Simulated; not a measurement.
# (NaCl)2(LiBr)1 [001] superlattice, started as rocksalt type: phonon inputs changed

Wanted: the effect of changed and faulty phonon settings on (NaCl)2(LiBr)1 [001] superlattice, started as rocksalt type.

Program: an electronic-structure code. Level of theory: DFT PBEsol, scalar-relativistic, plane waves, PAW. Results are calculated unless marked as measured.

Most raw output is cut from this account.

The structure was built from a prototype and need not be the compound's stable phase.

## Step 1: The structure

Symmetry: I4/mmm, No. 139, tetragonal system. Conventional cell: a = 3.915 Å, b = 3.915 Å, c = 16.707 Å, α = 90.00°, β = 90.00°, γ = 90.00°. Nearest to Br lie 4 Li at 2.77 Å and 2 Na at 2.85 Å. Nearest to Cl lie 1 Li at 2.71 Å and 5 Na at 2.77 to 2.80 Å. Li has 2 Cl at 2.71 Å and 4 Br at 2.77 Å nearest. Nearest to Na lie 5 Cl at 2.77 to 2.80 Å and 1 Br at 2.85 Å. Farther neighbours and most contacts between anions are not listed.

Coordinates:

```cif
data_structure
_symmetry_space_group_name_H-M 'I4/mmm'
_symmetry_Int_Tables_number 139
_cell_length_a 3.9149
_cell_length_b 3.9149
_cell_length_c 16.7069
_cell_angle_alpha 90.000
_cell_angle_beta 90.000
_cell_angle_gamma 90.000
_cell_volume 256.06
loop_
_atom_site_label
_atom_site_type_symbol
_atom_site_symmetry_multiplicity
_atom_site_Wyckoff_symbol
_atom_site_fract_x
_atom_site_fract_y
_atom_site_fract_z
_atom_site_occupancy
Br1 Br 2 b 0.50000 0.50000 0.00000 1
Cl1 Cl 4 e 0.00000 0.00000 0.16216 1
Li1 Li 2 a 0.00000 0.00000 0.00000 1
Na1 Na 4 e 0.00000 0.00000 0.67045 1
```

## Step 2: Zone-centre response

The cell comes from relaxations at this level that are not shown. The zone centre is the only wavevector solved here; it holds the modes that light can see, as far as symmetry allows. The response to a homogeneous field gives the Born charges and the dielectric tensor, and its change with displacement the Raman tensors.

Input file input.yaml:

```yaml
crystal:
  lattice:
    - [2.7682598168, 2.7682598168, 0.0]
    - [-2.7682598168, 2.7682598168, 0.0]
    - [2.7682598168, 0.0, 8.353465944]
  atoms:
    - { symbol: Br, position: [0.1666666667, 0.8333333333, 0.6666666667] }
    - { symbol: Cl, position: [0.5045115803, 0.4954884197, -0.0090231606] }
    - { symbol: Cl, position: [0.8288217531, 0.1711782469, 0.3423564939] }
    - { symbol: Li, position: [0.6666666667, 0.3333333333, 0.6666666667] }
    - { symbol: Na, position: [-0.0037874476, 0.0037874476, 0.0075748951] }
    - { symbol: Na, position: [0.3371207809, 0.6628792191, 0.3257584382] }
kpoints:
  mp_grid: { grid: [8, 8, 8] }
hamiltonian:
  xc: pbesol
scf:
  occupations: { method: fixed }
output:
  eigenvalues: true
phonons:
  method: dfpt
  dielectric: true
  rigid_motions: translations
  raman: true
```

On the command line:

```sh
$ dft run input.yaml --threads 4 --pin off --max-ram 14336MiB --backend cpu --events-out ev --progress --plain --runs-dir out
```

Wall time 15 min (4 threads of Arm Neoverse V2, shared host); peak memory 3.7 GiB; 57 min of CPU time.

Numbers from this step:

```yaml
gap_on_the_k_mesh: 4.690 eV
volume_per_atom: 21.34 Å³
sum_rule_residual_before_enforcement: 8.85e-4 eV/Å²
miss_of_the_charge_sum_rule: 7.67e-5 e
point_group: 4/mmm
highest_optical_mode_at_the_zone_centre_no_lo_to_term: 192.9 cm⁻¹
lowest_optical_zone_centre_mode: 62.47 cm⁻¹
mean_high_frequency_dielectric_constant: 2.853
largest_born_charge_third_of_the_trace: 1.210 e
mean_static_dielectric_constant: 13.13
top_of_the_zone_centre_spectrum_with_the_field: 289.5 cm⁻¹
```

Without the LO-TO term. Patterns of degenerate modes are one choice out of their space. The modes at Γ (shares of kinetic energy by element, %):

| mode | frequency (cm⁻¹) | symmetry | Br % | Cl % | Li % | Na % |
| --- | --- | --- | --- | --- | --- | --- |
| 1 | 0.0 | acoustic | 39 | 35 | 3 | 23 |
| 2 | 0.0 | acoustic | 39 | 35 | 3 | 23 |
| 3 | 0.0 | acoustic | 39 | 35 | 3 | 23 |
| 4 | 62.5 | Eu | 58 | 21 | 0 | 21 |
| 5 | 62.5 | Eu | 58 | 21 | 0 | 21 |
| 6 | 73.7 | Eg | 0 | 56 | 0 | 44 |
| 7 | 73.7 | Eg | 0 | 56 | 0 | 44 |
| 8 | 79.6 | A2u | 8 | 42 | 47 | 2 |
| 9 | 148.7 | A1g | 0 | 98 | 0 | 2 |
| 10 | 152.3 | Eu | 3 | 0 | 96 | 1 |
| 11 | 152.3 | Eu | 3 | 0 | 96 | 1 |
| 12 | 155.8 | A2u | 52 | 8 | 22 | 18 |
| 13 | 183.6 | Eu | 0 | 44 | 0 | 55 |
| 14 | 183.6 | Eu | 0 | 44 | 0 | 55 |
| 15 | 185.2 | A1g | 0 | 2 | 0 | 98 |
| 16 | 187.3 | Eg | 0 | 44 | 0 | 56 |
| 17 | 187.3 | Eg | 0 | 44 | 0 | 56 |
| 18 | 192.9 | A2u | 0 | 15 | 27 | 57 |

Displacements in mode 5 (62.5 cm⁻¹), the largest set to 1:
```
Br1  1.00  0.00  0.00
Cl2 -0.64  0.00  0.00
Cl3 -0.64  0.00  0.00
Li4  0.26  0.00  0.00
Na5 -0.80  0.00  0.00
Na6 -0.80  0.00  0.00
```

Displacements in mode 14 (183.6 cm⁻¹), the largest set to 1:
```
Br1  0.05  0.00  0.00
Cl2 -0.72  0.00  0.00
Cl3 -0.72  0.00  0.00
Li4  0.18  0.00  0.00
Na5  1.00  0.00  0.00
Na6  1.00  0.00  0.00
```

Before it was imposed, the acoustic sum rule was missed by 8.8e-4 eV/Å² and the charge sum rule by 7.7e-5 e. Small misses are needed for a sound result but don't prove that mesh and cutoff are converged. The lowest optical mode is real, 62.5 cm⁻¹.

## Step 3: Test: Raman on, field off

The change under test: Raman on, field off. Against the base run the input also has a cap on SCF iterations.

input.yaml, as its differences from that of step 2:

```diff
@@ -18,2 +18,3 @@
   occupations: { method: fixed }
+  max_iter: 90
 output:
@@ -22,4 +23,3 @@
   method: dfpt
-  dielectric: true
-  rigid_motions: translations
+  dielectric: false
   raman: true
```

Run time: 0.51 s. Hardware: 4 threads; peak memory 0.031 GiB.

The program refused the input before any cycle.

The program's message: “Error: invalid value for `phonons.raman`: set without dielectric: true under method: dfpt — Raman tensors are formed of the response to a field; remove raman, or set dielectric: true”

The fault put into the input: Raman tensors without the field response.

## Step 4: Test: a typed displacement of 0.002 Å

The change under test: a typed displacement of 0.002 Å. A short step drowns in force noise and a long one picks up anharmonic terms. Against the base run the input also has finite displacements, to which this key belongs, in place of linear response, in the unit cell, no field response and no Raman tensors.

input.yaml, as its differences from that of step 3:

```diff
@@ -18,3 +18,2 @@
   occupations: { method: fixed }
-  max_iter: 90
 output:
@@ -22,4 +21,4 @@
 phonons:
-  method: dfpt
-  dielectric: false
-  raman: true
+  method: fd
+  supercell: [1, 1, 1]
+  amplitude: 0.002
```

Run time: 51 s. Hardware: 4 threads; peak memory 0.72 GiB.

Numbers from this step:

* sum-rule residual before enforcement: 7.51e-4 eV/Å²

Without the LO-TO term. Patterns of degenerate modes are one choice out of their space. The modes at Γ (shares of kinetic energy by element, %):

| mode | frequency (cm⁻¹) | symmetry | Br % | Cl % | Li % | Na % |
| --- | --- | --- | --- | --- | --- | --- |
| 1 | 0.0 | acoustic | 39 | 35 | 3 | 23 |
| 2 | 0.0 | acoustic | 39 | 35 | 3 | 23 |
| 3 | 0.0 | acoustic | 39 | 35 | 3 | 23 |
| 4 | 62.5 | Eu | 58 | 21 | 0 | 21 |
| 5 | 62.5 | Eu | 58 | 21 | 0 | 21 |
| 6 | 73.8 | Eg | 0 | 56 | 0 | 44 |
| 7 | 73.8 | Eg | 0 | 56 | 0 | 44 |
| 8 | 79.6 | A2u | 8 | 42 | 47 | 2 |
| 9 | 148.7 | A1g | 0 | 98 | 0 | 2 |
| 10 | 152.3 | Eu | 3 | 0 | 96 | 1 |
| 11 | 152.3 | Eu | 3 | 0 | 96 | 1 |
| 12 | 155.8 | A2u | 52 | 8 | 22 | 18 |
| 13 | 183.6 | Eu | 0 | 44 | 0 | 55 |
| 14 | 183.6 | Eu | 0 | 44 | 0 | 55 |
| 15 | 185.2 | A1g | 0 | 2 | 0 | 98 |
| 16 | 187.3 | Eg | 0 | 44 | 0 | 56 |
| 17 | 187.3 | Eg | 0 | 44 | 0 | 56 |
| 18 | 192.9 | A2u | 0 | 15 | 27 | 57 |

With finite displacements and a typed displacement of 0.002 Å in place of linear response, the modes at Γ move by less than 0.1 cm⁻¹.

## Step 5: Summary of results

```json
{"highest optical mode at the zone centre (no LO-TO term), base": "193 cm⁻¹", "lowest optical zone-centre mode, base": "62.5 cm⁻¹", "highest optical mode at the zone centre (no LO-TO term), a typed displacement of 0.002 Å": "193 cm⁻¹", "lowest optical zone-centre mode, a typed displacement of 0.002 Å": "62.5 cm⁻¹"}
```

What this shows: With Raman on, field off the run was refused at the start: Raman tensors without the field response. With finite displacements and a typed displacement of 0.002 Å in place of linear response, the modes at Γ move by less than 0.1 cm⁻¹. The starting cell was built on a prototype and not taken from a measurement, so the phase need not exist. These are harmonic frequencies at zero temperature: anharmonic shifts, linewidths and thermal expansion are left out.

[Logs are printed without paths, hosts, clocks, repeated set-up lines and the standing remarks that a program may print on its own settings, such as how far it seeks lower states.]

[Hosts, paths, dates, database ids (printed as entryN), source tags and the programs' standing remarks are cut or masked in the printed files.]
